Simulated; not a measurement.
# Nb2NF2 MXene monolayer in a perpendicular field, part 2 of 2

What dipole does a perpendicular field induce in the Nb2NF2 MXene monolayer? A positive field points along +c.

Plane-wave DFT, PBE-D3(BJ), built-in PAW.

So far. Step 9 (Response, atoms held): The induced dipole is that of a conductor 5.05 Å thick. Step 10 (Field on, atoms free, field 0.1 V/Å): The dipole is 0.0285 e·Å.

**11. Relaxing in the field, field -0.1 V/Å**

The opposite sign, again from the field-free geometry; the difference of the two cancels what relaxes without a field.

File input.yaml:

```yaml
crystal:
  lattice:
    - [3.2518036395, 0.0, 0.0]
    - [-1.6259018198, 2.8161445599, 0.0]
    - [0.0, 0.0, 22.6799314963]
  atoms:
    - { symbol: F, position: [0.3333333333, 0.6666666667, 0.3968265954] }
    - { symbol: Nb, position: [0.6666666667, 0.3333333333, 0.4551335137] }
    - { symbol: "N", position: [0.0, 0.0, 0.5] }
    - { symbol: Nb, position: [0.3333333333, 0.6666666667, 0.5448664863] }
    - { symbol: F, position: [0.6666666667, 0.3333333333, 0.6031734046] }
kpoints:
  mp_grid: { grid: [12, 12, 1] }
hamiltonian:
  xc: pbe
  dispersion: d3bj
scf:
  occupations: { method: fermi_dirac, width: 0.05 }
  convergence: { dr2_threshold: 1.0e-10 }
efield:
  axis: 3
  dipole_correction: true
  ramp_position: 0.97
  ramp_width: 0.06
  amplitude: -0.1
relax:
  f_tol: 0.001
  max_steps: 60
output:
  write_potential: true
  write_density: true
  volumetric_format: npy
```

On the command line:

```
$ dft run input.yaml --threads 4 --pin off --max-ram 6144MiB --backend cpu --events-out ev --progress --plain --runs-dir out
```

The job ended after 9.5 s (4 threads of Intel Xeon Platinum 8375C at 2.90GHz (Ice Lake), shared host; peak memory 0.55 GiB; 36 s of CPU time).

Hardly anything moved in the relaxation; the energy changed by under 0.2 meV an atom.

Numbers from this step:

- dipole along the normal: -0.02848 e·Å

The relaxation took 6 steps and lowered the energy by 1.5e-4 eV; the largest force on the free atoms ends at 5.7e-5 eV/Å.

The dipole is -0.0285 e·Å.

**12. Response, atoms relaxed**

This step: plane-wave DFT, PBE-D3(BJ), built-in PAW; response to a field along the normal, atoms relaxed.

The same analysis on the two relaxed runs holds the ionic part too; their mesh is coarser, so small differences from the held value can come from that.

Numbers from this step:

* equivalent conductor thickness p/(ε₀AE): 5.628 Å

The dipole of the cell by applied field:

| applied field (V/Å) | dipole of the cell (e·Å) |
| --- | --- |
| -0.1000 | -0.0285 |
| 0.1000 | 0.0285 |

Local field over the applied field, running mean. From the potentials at -0.1 and 0.1 V/Å; running mean over 2.5 Å. Table of local field over applied field by z:

```csv
z (Å),local field over applied field
4.5,1.000
5.0,1.000
5.5,0.999
6.0,0.995
6.5,0.981
7.0,0.904
7.5,0.789
8.0,0.840
8.5,0.731
9.0,0.371
9.5,0.0615
10.0,0.0816
10.5,0.00983
11.0,-0.172
11.5,-0.211
12.0,-0.0728
12.5,0.0744
13.0,0.0742
13.5,0.225
14.0,0.614
14.5,0.854
15.0,0.804
15.5,0.827
16.0,0.968
16.5,0.992
17.0,0.998
17.5,0.999
18.0,1.000
18.5,1.000
```

Electrons, planar mean, per unit field. The induced electron density by z:

```
z (Å)  induced electron density (e/Å³ per V/Å)
  5.5                                   4.3e-6
  6.0                                   1.6e-5
  6.5                                   6.0e-5
  7.0                                   2.4e-4
  7.5                                   9.9e-4
  8.0                                  0.00491
  8.5                                   0.0295
  9.0                                  -5.9e-4
  9.5                                  -0.0424
 10.0                                  -0.0257
 10.5                                   0.0106
 11.0                                   0.0175
 11.5                                 -0.00757
 12.0                                  -0.0213
 12.5                                   0.0111
 13.0                                   0.0391
 13.5                                   0.0333
 14.0                                  -0.0395
 14.5                                 -0.00924
 15.0                                 -0.00172
 15.5                                  -4.0e-4
 16.0                                  -9.9e-5
 16.5                                  -2.6e-5
 17.0                                  -7.0e-6
 17.5                                  -2.0e-6
```

The induced dipole is that of a conductor 5.63 Å thick.

**13. The same run with other settings: efield.amplitude = -0.3**

This step: plane-wave DFT, PBE-D3(BJ), built-in PAW.

A run with a changed input: it repeats the earlier run at 0.05 V/Å with efield.amplitude from 0.05 to -0.3.

input.yaml: that of step 11 with these lines changed.

```diff
@@ -12,3 +12,6 @@
 kpoints:
-  mp_grid: { grid: [12, 12, 1] }
+  mp_grid: { grid: [18, 18, 1] }
+  band_path:
+    path: [[0, 0, 0], [0.5, 0, 0], [0.33333333, 0.33333333, 0], [0, 0, 0]]
+    npoints: 16
 hamiltonian:
@@ -24,6 +27,3 @@
   ramp_width: 0.06
-  amplitude: -0.1
-relax:
-  f_tol: 0.001
-  max_steps: 60
+  amplitude: -0.3
 output:
```

It took 8.3 s on 4 threads; peak memory 0.63 GiB.

This step gave:

| Item | Value |
| --- | --- |
| energy at zero smearing | -11109.6864 eV |
| dipole along the normal | -0.07668 e·Å |

The electronic bands at the labelled points (eV, zero at the Fermi level):

```
  point  band 20  band 21  band 22  band 23  band 24  band 25  band 26  band 27
      Γ    -5.99    -2.27    -2.27    -0.16     0.30     1.20     1.20     1.57
halfway    -6.00    -3.06    -1.23    -0.52     0.65     1.40     1.42     2.12
      M    -5.92    -3.67     0.22     0.33     1.15     1.58     1.82     2.57
halfway    -6.02    -3.00    -0.61    -0.33     1.57     1.78     1.83     2.74
      K    -6.11    -1.49    -1.48    -1.44     1.67     1.68     1.96     3.07
halfway    -6.02    -2.73    -1.88     0.15     0.80     1.25     1.56     2.12
      Γ    -5.99    -2.27    -2.27    -0.16     0.30     1.20     1.20     1.57
```

```csv
quantity,this run,earlier run,difference
dipole along the normal (e·Å),-0.07668,0.01277,-0.089
```

The applied field differs, and the slope found earlier predicts a dipole of -0.0766 e·Å; this run gives -0.0767 e·Å, in line with it.

**14. Results**

```
gap without field                             : none
work function, upper face                     : 3.92 eV
equivalent conductor thickness, atoms held    : 5.05 Å
equivalent conductor thickness, atoms relaxed : 5.63 Å
```

The induced dipole equals that of a perfect conductor 5.05 Å thick, while the outer atoms lie 4.68 Å apart. Letting the atoms follow the field adds 0.58 Å to the equivalent conductor thickness: the ionic part of the response. There is no gap over 0.03 eV, with or without the field. The first relaxation ran with spin and lost its moment, and the later runs have none; other magnetic states were not tried. Spin-orbit coupling is left out. The MXene's terminations sit over the metal atoms of its far layer; the site over carbon or nitrogen, which some compounds prefer, was not run.

[Logs are printed without paths, hosts, clocks, repeated set-up lines and the standing remarks that a program may print on its own settings, such as how far it seeks lower states.]

[Hosts, paths, dates, database ids (printed as entryN), source tags and the programs' standing remarks are cut or masked in the printed files.]

[Maps of the electrostatic potential energy from the program leave out the sawtooth potential of an applied field or a dipole correction, so their vacuum need not be flat; planar profiles and work functions include it.]
